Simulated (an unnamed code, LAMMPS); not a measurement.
# Relaxing glassy CaAl2SiO6 (110 atoms), part 2 of 3

Aim: bring glassy CaAl2SiO6 (110 atoms) to a nearby minimum of the energy and see what moves.

unnamed code; Kohn-Sham DFT, PBE, PAW (set soft_2), plane waves.

The cell: 22 Al, 11 Ca, 66 O and 11 Si. The quench rate of 10 K/ps is many orders above laboratory rates. The starting topology of bonds comes from the classical model. Only the Γ point is sampled, in a cell whose shortest periodic width is 11 Å.

So far. Step 3 (Single point at the start): Neighbours are counted within 2.33 Å (O-Al), 3.22 Å (O-Ca), 2.12 Å (O-Si).

## 4. Cell and atoms relaxed

Cell and atoms are freed together, to release stress as well as forces.

The input, input.yaml:

```yaml
crystal:
  lattice:
    - [11.0538, 0.0, 0.0]
    - [0.0, 11.0538, 0.0]
    - [0.0, 0.0, 11.0538]
  atoms:
    [... the 110 atom lines of step 3 ...]
kpoints:
  mp_grid: { grid: [1, 1, 1] }
hamiltonian:
  xc: pbe
scf:
  occupations: { method: fixed }
output:
  forces: true
relax:
  f_tol: 0.05
  max_steps: 200
  cell: {}
```

The run is started by

```
$ dft run input.yaml --threads 4 --pin off --max-ram 8192MiB --backend cpu --events-out ev --progress --plain --runs-dir out
```

Numbers of over 12 decimals in the logs are rounded to 6 here.

Output:

```text
[...]
Crystal: 110 atoms, lattice volume = 1350.625 Å³
Basis set: ecut = 420 eV, 26529 PW (Γ), exchange–correlation on 150×150×150 points (8 copies of the dense FFT grid, shifted against one another)
Bands: 418, of which v1, the nominal top of the filled ones, is band 308 counted from 1 (307 counted from 0)
Symmetry: 1 space group operations
[...]
k-points: 1
[...]
SCF iter   1: F=—  HF=-76399.672522 eV  |F-HF|=—  |Δ(HF+E_count)|=         —  Δρ=2.06e-3  dr2=6.97e-2  ethr=1.77e-3  ⟨swp⟩=8.0  Hψ=1341  notcnv=0  defer=108
[...]
SCF iter   3: F=—  HF=-76399.694692 eV  |F-HF|=—  |Δ(HF+E_count)|=   3.55e-3  Δρ=4.96e-4  dr2=4.75e-3  ethr=2.80e-6  ⟨swp⟩=4.0  Hψ=518  notcnv=0  defer=93
automatic band count: iteration 3 solves 403 bands in place of 418: the levels show a gap, and the empty bands left out lie too high to hold charge; the band table lists the bands solved (type scf.n_extra_bands for more)
SCF iter   4: F=—  HF=-76399.695350 eV  |F-HF|=—  |Δ(HF+E_count)|=   6.58e-4  Δρ=1.76e-4  dr2=4.26e-4  ethr=7.71e-7  ⟨swp⟩=4.0  Hψ=518  notcnv=0  defer=93
[...]
SCF iter   9: F=-76399.691582 eV  HF=-76399.691582 eV  |F-HF|=5.43e-9  |Δ(HF+E_count)|=   1.77e-7  Δρ=2.46e-6  dr2=6.76e-8  ethr=1.62e-11  ⟨swp⟩=3.0  Hψ=1409  notcnv=0
SCF 1 converged in 9 iterations: F = -76399.691582 eV  dr2 = 6.76e-8
[...]
relax step   1: F+E_penalty+E_count = -76399.69158164 eV  Δ(F+E_penalty+E_count) = +0.000e0 eV  max|allowed force component| = 3.716e0 eV/Å  Δτ_max = 0.0000 Å  P = +9.131 GPa  Ω = 1350.625 Å³  (9 SCF iters, dr2 threshold 1.00e-7 eV, accepted)
[... from here on, the SCF cycles and remarks between the steps are left out ...]
relax step   2: F+E_penalty+E_count = -76404.68205028 eV  Δ(F+E_penalty+E_count) = -4.990e0 eV  max|allowed force component| = 1.934e0 eV/Å  Δτ_max = 0.1972 Å  P = +4.664 GPa  Ω = 1375.604 Å³  energy of the carried Pulay correction = -8.418e-2 eV  (8 SCF iters, dr2 threshold 1.10e-5 eV, accepted)
relax step   3: F+E_penalty+E_count = -76407.28480879 eV  Δ(F+E_penalty+E_count) = -2.603e0 eV  max|allowed force component| = 8.041e-1 eV/Å  Δτ_max = 0.1877 Å  P = -0.338 GPa  Ω = 1409.632 Å³  energy of the carried Pulay correction = -1.964e-1 eV  (8 SCF iters, dr2 threshold 1.10e-5 eV, accepted)
relax step   4: F+E_penalty+E_count = -76407.69077676 eV  Δ(F+E_penalty+E_count) = -4.060e-1 eV  max|allowed force component| = 5.496e-1 eV/Å  Δτ_max = 0.2000 Å  P = +0.196 GPa  Ω = 1408.195 Å³  energy of the carried Pulay correction = -1.917e-1 eV  (7 SCF iters, dr2 threshold 1.10e-5 eV, accepted)
relax step   5: F+E_penalty+E_count = -76407.54291568 eV  Δ(F+E_penalty+E_count) = +1.479e-1 eV  max|allowed force component| = 5.221e-1 eV/Å  Δτ_max = 0.2000 Å  P = +0.041 GPa  Ω = 1403.925 Å³  energy of the carried Pulay correction = -1.778e-1 eV  (8 SCF iters, dr2 threshold 1.10e-5 eV, rejected (line search))
relax step   6: F+E_penalty+E_count = -76407.84111073 eV  Δ(F+E_penalty+E_count) = -1.503e-1 eV  max|allowed force component| = 2.001e-1 eV/Å  Δτ_max = 0.1000 Å  P = +0.097 GPa  Ω = 1408.245 Å³  energy of the carried Pulay correction = -1.919e-1 eV  (14 SCF iters, accepted)
relax step   7: F+E_penalty+E_count = -76407.88525777 eV  Δ(F+E_penalty+E_count) = -4.415e-2 eV  max|allowed force component| = 7.365e-2 eV/Å  Δτ_max = 0.1000 Å  P = -0.014 GPa  Ω = 1409.384 Å³  energy of the carried Pulay correction = -1.956e-1 eV  (7 SCF iters, dr2 threshold 2.50e-6 eV, accepted)
relax step   8: F+E_penalty+E_count = -76407.90980655 eV  Δ(F+E_penalty+E_count) = -2.455e-2 eV  max|allowed force component| = 6.202e-2 eV/Å  Δτ_max = 0.1500 Å  P = +0.019 GPa  Ω = 1409.702 Å³  energy of the carried Pulay correction = -1.966e-1 eV  (9 SCF iters, dr2 threshold 3.39e-7 eV, accepted)
relax step   9: F+E_penalty+E_count = -76407.91075379 eV  Δ(F+E_penalty+E_count) = -9.472e-4 eV  max|allowed force component| = 1.450e-1 eV/Å  Δτ_max = 0.0864 Å  P = -0.048 GPa  Ω = 1410.698 Å³  energy of the carried Pulay correction = -1.999e-1 eV  (9 SCF iters, dr2 threshold 2.40e-7 eV, accepted)
relax step  10: F+E_penalty+E_count = -76407.90765776 eV  Δ(F+E_penalty+E_count) = +3.096e-3 eV  max|allowed force component| = 2.036e-1 eV/Å  Δτ_max = 0.2000 Å  P = -0.037 GPa  Ω = 1410.177 Å³  energy of the carried Pulay correction = -1.982e-1 eV  (8 SCF iters, dr2 threshold 1.31e-6 eV, rejected (line search))
relax step  11: F+E_penalty+E_count = -76407.92391751 eV  Δ(F+E_penalty+E_count) = -1.316e-2 eV  max|allowed force component| = 8.082e-2 eV/Å  Δτ_max = 0.0971 Å  P = +0.053 GPa  Ω = 1409.768 Å³  energy of the carried Pulay correction = -1.969e-1 eV  (12 SCF iters, accepted)
relax step  12: F+E_penalty+E_count = -76407.92797303 eV  Δ(F+E_penalty+E_count) = -4.056e-3 eV  max|allowed force component| = 4.079e-2 eV/Å  Δτ_max = 0.1000 Å  P = -0.027 GPa  Ω = 1410.159 Å³  energy of the carried Pulay correction = -1.981e-1 eV  (8 SCF iters, dr2 threshold 4.08e-7 eV, accepted)
relax step  13: F+E_penalty+E_count = -76407.92959553 eV  Δ(F+E_penalty+E_count) = -1.622e-3 eV  max|allowed force component| = 4.396e-2 eV/Å  Δτ_max = 0.0507 Å  P = -0.043 GPa  Ω = 1410.339 Å³  energy of the carried Pulay correction = -1.987e-1 eV  (11 SCF iters, accepted)
relax step  14: F+E_penalty+E_count = -76407.93142033 eV  Δ(F+E_penalty+E_count) = -1.825e-3 eV  max|allowed force component| = 6.788e-2 eV/Å  Δτ_max = 0.1785 Å  P = +0.008 GPa  Ω = 1410.339 Å³  energy of the carried Pulay correction = -1.987e-1 eV  (10 SCF iters, dr2 threshold 9.47e-9 eV, accepted)
relax step  15: F+E_penalty+E_count = -76407.93052370 eV  Δ(F+E_penalty+E_count) = +8.966e-4 eV  max|allowed force component| = 7.962e-2 eV/Å  Δτ_max = 0.1242 Å  P = +0.059 GPa  Ω = 1410.320 Å³  energy of the carried Pulay correction = -1.987e-1 eV  (9 SCF iters, dr2 threshold 2.88e-7 eV, rejected (line search))
relax step  16: F+E_penalty+E_count = -76407.92961338 eV  Δ(F+E_penalty+E_count) = +1.807e-3 eV  max|allowed force component| = 5.937e-2 eV/Å  Δτ_max = 0.0621 Å  P = -0.012 GPa  Ω = 1411.056 Å³  energy of the carried Pulay correction = -2.011e-1 eV  (12 SCF iters, accepted)
relax step  17: F+E_penalty+E_count = -76407.93502896 eV  Δ(F+E_penalty+E_count) = -5.416e-3 eV  max|allowed force component| = 4.994e-2 eV/Å  Δτ_max = 0.0404 Å  P = -0.003 GPa  Ω = 1410.647 Å³  energy of the carried Pulay correction = -1.997e-1 eV  (7 SCF iters, dr2 threshold 2.20e-7 eV, accepted)
relax step  18: F+E_penalty+E_count = -76408.20216377 eV  Δ(F+E_penalty+E_count) = -2.671e-1 eV  max|allowed force component| = 4.960e-2 eV/Å  Δτ_max = 0.0000 Å  P = +0.351 GPa  Ω = 1410.647 Å³  stress off target by 4.92e-1 GPa  SCF on the basis re-selected at this cell (its energy is not comparable with the rows above)  (7 SCF iters)
relax step  19: F+E_penalty+E_count = -76408.15878030 eV  Δ(F+E_penalty+E_count) = +4.338e-2 eV  max|allowed force component| = 1.292e-1 eV/Å  Δτ_max = 0.1500 Å  P = -0.053 GPa  Ω = 1420.189 Å³  energy of the carried Pulay correction = -3.431e-2 eV  (9 SCF iters, dr2 threshold 6.05e-7 eV, rejected (line search))
relax step  20: F+E_penalty+E_count = -76408.17627450 eV  Δ(F+E_penalty+E_count) = +2.589e-2 eV  max|allowed force component| = 7.529e-2 eV/Å  Δτ_max = 0.0736 Å  P = -0.199 GPa  Ω = 1420.107 Å³  energy of the carried Pulay correction = -3.376e-2 eV  (12 SCF iters, accepted)
relax step  21: F+E_penalty+E_count = -76408.18934563 eV  Δ(F+E_penalty+E_count) = -1.307e-2 eV  max|allowed force component| = 4.922e-2 eV/Å  Δτ_max = 0.0750 Å  P = +0.017 GPa  Ω = 1417.839 Å³  energy of the carried Pulay correction = -2.564e-2 eV  (7 SCF iters, dr2 threshold 3.54e-7 eV, accepted)
relax step  22: F+E_penalty+E_count = -76408.22047771 eV  Δ(F+E_penalty+E_count) = -3.113e-2 eV  max|allowed force component| = 4.909e-2 eV/Å  Δτ_max = 0.0000 Å  P = +0.031 GPa  Ω = 1417.839 Å³  stress off target by 7.51e-2 GPa  SCF on the basis re-selected at this cell (its energy is not comparable with the rows above)  (7 SCF iters)
relax step  23: F+E_penalty+E_count = -76408.21249171 eV  Δ(F+E_penalty+E_count) = +7.986e-3 eV  max|allowed force component| = 8.832e-2 eV/Å  Δτ_max = 0.1125 Å  P = +0.033 GPa  Ω = 1417.235 Å³  energy of the carried Pulay correction = +2.094e-3 eV  (10 SCF iters, dr2 threshold 1.41e-8 eV, rejected (line search))
relax step  24: F+E_penalty+E_count = -76408.22131053 eV  Δ(F+E_penalty+E_count) = -8.328e-4 eV  max|allowed force component| = 2.992e-2 eV/Å  Δτ_max = 0.0213 Å  P = +0.010 GPa  Ω = 1418.157 Å³  energy of the carried Pulay correction = -1.086e-3 eV  (12 SCF iters, accepted)
relax step  25: F+E_penalty+E_count = -76408.22302957 eV  Δ(F+E_penalty+E_count) = -1.719e-3 eV  max|allowed force component| = 2.992e-2 eV/Å  Δτ_max = 0.0000 Å  P = +0.011 GPa  Ω = 1418.157 Å³  stress off target by 2.26e-2 GPa  SCF on the basis re-selected at this cell (its energy is not comparable with the rows above)  (5 SCF iters)
[...]
SCF converged after 5 iterations
Free energy (F): -76408.223030 eV
[...]
Internal energy: -76408.223030 eV  (E = F + TS)
E sigma→0 (E₀):  -76408.223030 eV
Fermi energy:    4.845412 eV
[...]
--- Forces (eV/Å), atoms counted from 1 ---
  atom   1  Al     0.00592511     0.00541610     0.01155374
  atom   2  Al     0.00211007     0.00005590     0.00536271
  atom   3  Al     0.00594259     0.01385850    -0.00910827
  atom   4  Al     0.00097017    -0.00065831    -0.00432135
  atom   5  Al    -0.00243643     0.00187810     0.00103134
  atom   6  Al    -0.00769380    -0.01162939     0.00405889
  atom   7  Al    -0.00225755    -0.00597605    -0.00667836
  atom   8  Al     0.00900451     0.00349050     0.00135479
  atom   9  Al    -0.00425367    -0.00788586    -0.01020710
  atom  10  Al    -0.00075602    -0.00008695     0.00889510
  atom  11  Al    -0.00044844    -0.00743761     0.01003980
  atom  12  Al     0.00055315     0.01300099     0.00190378
  atom  13  Al     0.00192662     0.00465829     0.01243232
  atom  14  Al     0.00262475     0.00530925     0.00097552
[...]
atom 109  Si     0.00120241     0.01707765     0.00096561
  atom 110  Si    -0.01192860     0.00826290     0.01507179
  max |Σ_I F_I| component: 8.39e-5 eV/Å
--- Stress (GPa, compression-positive) ---
        0.020582       0.005073      -0.001283
        0.005063       0.008970      -0.001066
       -0.001276      -0.001075       0.002604
  P = ⅓ Tr σ = 0.0107 GPa (0.107 kbar)
--- Relaxed structure (22 steps of the walk, 17 accepted, 3 SCFs on fresh bases) ---
  F+E_penalty+E_count = -76408.22302957 eV   max|allowed force component| = 2.992e-2 eV/Å   (the final SCF, on the basis selected at the relaxed cell)
  cell:  # Å, volume = 1418.1566 Å³
    - [11.009236, 0.102801, 0.053032]
    - [0.102801, 11.303309, 0.032813]
    - [0.053032, 0.032813, 11.397550]
  atoms:
    - { symbol: Al, position: [0.203416, 0.289737, 0.421111] }
    - { symbol: Al, position: [0.079931, 0.798177, 0.525669] }
    - { symbol: Al, position: [0.960587, 0.871108, 0.764801] }
    - { symbol: Al, position: [0.595109, 0.129374, 0.870304] }
[...]
- { symbol: Si, position: [0.847792, 0.377068, 0.525725] }
```

Run time: 2.8 min. Hardware: 4 threads of Intel Xeon 6975P-C (Granite Rapids), shared host; peak memory 1.8 GiB.

The steps of the relaxation (22 of 25):

```
step  energy less that of the first step (eV)  largest force component (eV/Å)  pressure (GPa)  volume (Å³)
   1                                   0.0000                          3.7159            9.13      1350.63
   2                                  -4.9905                          1.9340            4.66      1375.60
   3                                  -7.5932                          0.8041           -0.34      1409.63
   4                                  -7.9992                          0.5496            0.20      1408.20
   6                                  -8.1495                          0.2001            0.10      1408.25
   7                                  -8.1937                          0.0737           -0.01      1409.38
   8                                  -8.2182                          0.0620            0.02      1409.70
   9                                  -8.2192                          0.1450           -0.05      1410.70
  10                                  -8.2161                          0.2036           -0.04      1410.18
  11                                  -8.2323                          0.0808            0.05      1409.77
  12                                  -8.2364                          0.0408           -0.03      1410.16
  14                                  -8.2398                          0.0679            0.01      1410.34
  15                                  -8.2389                          0.0796            0.06      1410.32
  16                                  -8.2380                          0.0594           -0.01      1411.06
  17                                  -8.2434                          0.0499            0.00      1410.65
 18*                                  -8.5106                          0.0496            0.35      1410.65
  19                                  -8.4672                          0.1292           -0.05      1420.19
  20                                  -8.4847                          0.0753           -0.20      1420.11
 22*                                  -8.5289                          0.0491            0.03      1417.84
  23                                  -8.5209                          0.0883            0.03      1417.24
  24                                  -8.5297                          0.0299            0.01      1418.16
 25*                                  -8.5314                          0.0299            0.01      1418.16
```

Relaxation steps marked * repeat the geometry before them on a plane-wave basis chosen anew for their cell, so energy and pressure can jump there. Other such steps can lie between the rows shown. Relaxation steps 5, 10, 15, 19, 23 were tried and not accepted.

```
     cell as run  before   after  change
           a (Å)  11.054  11.010  -0.4 %
           b (Å)  11.054  11.304  +2.3 %
           c (Å)  11.054  11.398  +3.1 %
           α (°)   90.00   89.67  -0.4 %
           β (°)   90.00   89.46  -0.6 %
           γ (°)   90.00   88.94  -1.2 %
volume (Å³/atom)   12.28   12.89  +5.0 %
```

The atoms that moved most (Å, as changes of fractional coordinates times the final cell):

```
atom      dx      dy      dz  length
 O97  -0.068   0.279  -0.478   0.558
 O96  -0.384  -0.168   0.301   0.516
Ca26   0.290  -0.201  -0.158   0.386
Ca29   0.064   0.153   0.347   0.385
Ca24  -0.073   0.199  -0.307   0.373
 O46  -0.255   0.146  -0.213   0.363
Ca31   0.263   0.171  -0.177   0.361
 O40   0.168  -0.291   0.093   0.349
```

The relaxation changed the energy by -77.6 meV/atom, and atoms moved by 0.21 Å r.m.s., 0.56 Å at most.

## 5. Structure statistics after relaxation

Bonds before and after, by the cutoffs listed below:

| pair | bonds before | bonds after | mean before (Å) | mean after (Å) | spread before (Å) | spread after (Å) |
| --- | --- | --- | --- | --- | --- | --- |
| O-Al | 91 | 91 | 1.777 | 1.804 | 0.116 | 0.081 |
| O-Ca | 69 | 67 | 2.490 | 2.469 | 0.190 | 0.193 |
| O-Si | 44 | 44 | 1.608 | 1.644 | 0.052 | 0.032 |

Density 2.81 g/cm³, 12.89 Å³ an atom.

Pair distribution functions g(r), in bins of 0.2 Å:

```
r (Å)  total   O-O   O-Al  O-Ca   O-Si  Al-Al  Al-Ca
 1.60   1.52  0.00   0.42  0.00  11.80   0.00   0.00
 1.80   2.52  0.00  10.10  0.00   0.79   0.00   0.00
 2.00   0.07  0.00   0.30  0.00   0.00   0.00   0.00
 2.20   0.32  0.00   0.17  2.34   0.00   0.00   0.00
 2.40   0.44  0.04   0.00  3.54   0.00   0.00   0.00
 2.60   0.93  1.96   0.00  1.84   0.00   0.00   0.00
 2.80   1.38  3.21   0.25  0.99   0.00   0.29   0.86
 3.00   1.14  1.83   0.34  0.42   0.00   2.82   1.79
 3.20   1.16  1.30   0.58  0.46   0.22   4.14   1.62
 3.40   1.04  0.81   1.25  0.27   1.08   1.83   2.81
 3.60   0.88  0.48   0.99  0.72   1.25   1.09   1.78
 3.80   0.93  0.65   1.24  0.86   1.34   0.16   0.97
 4.00   0.97  0.60   1.54  0.73   1.61   0.75   0.57
 4.20   1.11  0.63   1.48  1.27   2.18   0.93   0.52
 4.40   1.12  0.76   1.83  1.00   1.57   0.36   0.73
 4.60   0.96  0.94   1.01  1.36   0.81   0.99   0.55
 4.80   1.00  1.12   0.61  1.90   0.64   0.81   0.81
 5.00   1.01  1.39   0.72  1.06   0.53   1.40   0.66
 5.20   1.00  1.36   0.82  0.80   0.60   0.95   0.94
 5.40   0.99  1.30   0.82  0.72   0.72   0.72   0.95
```

Bonds by pair of elements; cutoffs follow the first minimum of g(r), held within bounds set by covalent radii, and pairs that aren't listed don't count as bonded:

```
pair A-B  cutoff (Å)  bonds  mean length (Å)  spread (Å)  shortest (Å)  B about A  A about B
    O-Al        2.48     91             1.80       0.081          1.68       1.38       4.14
    O-Ca        2.98     67             2.47       0.193          2.14       1.01       6.09
    O-Si        2.12     44             1.64       0.032          1.60      0.667          4
```

How many atoms have how many bonded neighbours:

| element | mean | 2 | 3 | 4 | 5 | 6 | 7 |
| --- | --- | --- | --- | --- | --- | --- | --- |
| Al | 4.14 | 0 | 0 | 19 | 3 | 0 | 0 |
| Ca | 6.09 | 0 | 0 | 1 | 0 | 7 | 3 |
| O | 3.06 | 9 | 45 | 11 | 1 | 0 | 0 |
| Si | 4 | 0 | 0 | 11 | 0 | 0 | 0 |

Bond angles, per cent of each kind in bins of 5°:

| angle (°) | O-Ca-O | O-Al-O | Al-O-Ca | O-Si-O | Ca-O-Si |
| --- | --- | --- | --- | --- | --- |
| 50–55 | 0.6 | 0.0 | 0.0 | 0.0 | 0.0 |
| 55–60 | 5.2 | 0.0 | 0.0 | 0.0 | 0.0 |
| 60–65 | 6.9 | 0.0 | 0.0 | 0.0 | 0.0 |
| 65–70 | 5.8 | 0.0 | 0.0 | 0.0 | 0.0 |
| 70–75 | 6.3 | 0.0 | 1.3 | 0.0 | 0.0 |
| 75–80 | 4.0 | 0.0 | 4.0 | 0.0 | 0.0 |
| 80–85 | 7.5 | 1.4 | 5.3 | 0.0 | 2.3 |
| 85–90 | 5.8 | 6.9 | 10.5 | 0.0 | 9.3 |
| 90–95 | 4.0 | 6.2 | 19.7 | 0.0 | 11.6 |
| 95–100 | 4.6 | 4.2 | 14.5 | 3.0 | 23.3 |
| 100–105 | 5.8 | 22.9 | 5.3 | 16.7 | 9.3 |
| 105–110 | 5.8 | 22.2 | 10.5 | 31.8 | 4.7 |
| 110–115 | 5.8 | 13.9 | 4.0 | 34.8 | 2.3 |
| 115–120 | 5.8 | 6.2 | 2.6 | 12.1 | 4.7 |
| 120–125 | 4.0 | 6.2 | 5.3 | 1.5 | 7.0 |
| 125–130 | 2.9 | 2.8 | 10.5 | 0.0 | 7.0 |
| 130–135 | 2.9 | 0.7 | 0.0 | 0.0 | 14.0 |
| 135–140 | 3.5 | 2.1 | 1.3 | 0.0 | 0.0 |
| 140–145 | 2.9 | 0.7 | 1.3 | 0.0 | 2.3 |
| 145–150 | 2.3 | 0.0 | 2.6 | 0.0 | 0.0 |
| 150–155 | 1.1 | 0.7 | 0.0 | 0.0 | 2.3 |
| 155–160 | 1.1 | 1.4 | 0.0 | 0.0 | 0.0 |
| 160–165 | 2.3 | 1.4 | 1.3 | 0.0 | 0.0 |
| 165–170 | 1.7 | 0.0 | 0.0 | 0.0 | 0.0 |
| 170–175 | 1.7 | 0.0 | 0.0 | 0.0 | 0.0 |

Bond angles (no mean is given where the spread exceeds 20°):

```csv
angle,count,mean (°),spread (°)
O-Ca-O,174,-,-
O-Al-O,144,109,14.6
Al-O-Ca,76,104,18.3
O-Si-O,66,109,5.5
Ca-O-Si,43,109,17.4
```

Oxygen atoms by the number of network formers (Si, P, Ge, B, Al, As, Ga) bound to them:

| network formers bound to O | O atoms | per cent |
| --- | --- | --- |
| 0 | 0 | 0 |
| 1 | 8 | 12.1 |
| 2 | 47 | 71.2 |
| 3 | 11 | 16.7 |

Network units: each former by its oxygen neighbours and how many of them bridge to another former:

```csv
former,O neighbours,bridging O,atoms
Si,4,3,5
Si,4,4,6
Al,4,3,3
Al,4,4,16
Al,5,5,3
```

Bond length by coordination (bonds to H left out):

| element | coordination | atoms | mean bond length (Å) |
| --- | --- | --- | --- |
| Al | 4 | 19 | 1.78 |
| Al | 5 | 3 | 1.90 |
| Ca | 4 | 1 | 2.31 |
| Ca | 6 | 7 | 2.44 |
| Ca | 7 | 3 | 2.55 |
| O | 2 | 9 | 1.69 |
| O | 3 | 45 | 1.96 |
| O | 4 | 11 | 2.15 |
| O | 5 | 1 | 2.39 |

Rings of the network by King's shortest-path rule, up to 12 atoms, one path for each pair of neighbours; H, halogens, alkali and alkaline-earth atoms are left out, and the last column divides by all other atoms, bonded or not:

| ring size (atoms) | rings | per network atom |
| --- | --- | --- |
| 4 | 1 | 0.01 |
| 6 | 7 | 0.071 |
| 8 | 17 | 0.172 |
| 10 | 22 | 0.222 |
| 12 | 20 | 0.202 |

Counting bonds as in the table, 86 % of Al atoms have 4, 64 % of Ca atoms have 6, 68 % of O atoms have 3 and all Si atoms have 4 bonded neighbours. 71 % of the oxygens bridge two formers (Si and Al) and 12 % are non-bridging; 17 % join three. The commonest Al unit has 4 oxygens, 4 of them shared with other formers (16 of 22 atoms). Rings of 10 atoms are the most common (33 % of those counted); sizes run from 4 to 12, where the search stops.

(Continued in part 3 of 3.)

[Logs are printed without paths, hosts, clocks, repeated set-up lines and the standing remarks that a program may print on its own settings, such as how far it seeks lower states.]

[Hosts, paths, dates, database ids (printed as entryN), source tags and the programs' standing remarks are cut or masked in the printed files.]
